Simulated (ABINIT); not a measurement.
The system is KSrH3, space group Pm-3m.

The structure is cubic, space group Pm-3m (No. 221). Conventional cell: a = 4.648 Å, b = 4.648 Å, c = 4.648 Å, α = 90.00°, β = 90.00°, γ = 90.00°. K has 12 H at 3.29 Å nearest. Nearest to Sr lie 6 H at 2.32 Å. Nearest to H lie 2 Sr at 2.32 Å. Farther neighbours are not listed.

```xyz
5
Lattice="4.6481 0.0000 0.0000 0.0000 4.6481 0.0000 0.0000 0.0000 4.6481" Properties=species:S:1:pos:R:3 pbc="T T T"
K     0.0000    0.0000    0.0000
Sr    2.3241    2.3241    2.3241
H     2.3241    2.3241    0.0000
H     2.3241    0.0000    2.3241
H     0.0000    2.3241    2.3241
```

Computed with ABINIT 10.8.3: DFT LDA, scalar-relativistic, plane waves, PseudoDojo norm-conserving pseudopotentials. Settings: cutoff 32 Ha, 4×4×4 k-mesh, nonlocal form Legendre, fixed occupations, q point (0, 0, 0), field response on, Raman on, tolvrs 1.00e-10.

The structure was built from a prototype and need not be the compound's stable phase.

**Question.** What does the calculation give for the Born charge (rows field, columns displacement), before the sum rule?

Neutrality makes the Born charges add up to zero. The most electronegative element, H, alone carries negative charge. Symmetry leaves 3 kinds of site among the 5 atoms, and equivalent atoms share their principal values. Mean Born charge (rows field, columns displacement), before the sum rule: K1 1.19, Sr2 1.71, H3 -0.96 e.

Born charge (rows field, columns displacement), before the sum rule (e), principal values of the symmetric part by kind of site:

```csv
atom,atoms with these values,low,middle,high,mean
K1,1,1.19,1.19,1.19,1.19
Sr2,1,1.71,1.71,1.71,1.71
H3,3,-1.04,-0.93,-0.93,-0.96
```

In full for H3:

```
-0.93  0.00  0.00
 0.00 -0.93  0.00
 0.00  0.00 -1.04
```

Measured cost of this study's runs, whether or not they are used above (ABINIT, LDA, KSrH3, 5 atoms, k-mesh 4×4×4, cutoff 32 Ha), all on 4 MPI ranks of Arm Neoverse V2, shared host:

| run | wall time |
| --- | --- |
| single point | 4.8 s |
| zone-centre linear response | 2.5 min |

Each time is that of one step. Some steps read the files of earlier runs, which need not all be listed here.

[Host names and launcher messages were left out of these logs when they were recorded.]

[Logs are printed without paths, hosts, clocks, repeated set-up lines and the standing remarks that a program may print on its own settings, such as how far it seeks lower states.]

[Hosts, paths, dates, database ids (printed as entryN), source tags and the programs' standing remarks are cut or masked in the printed files.]
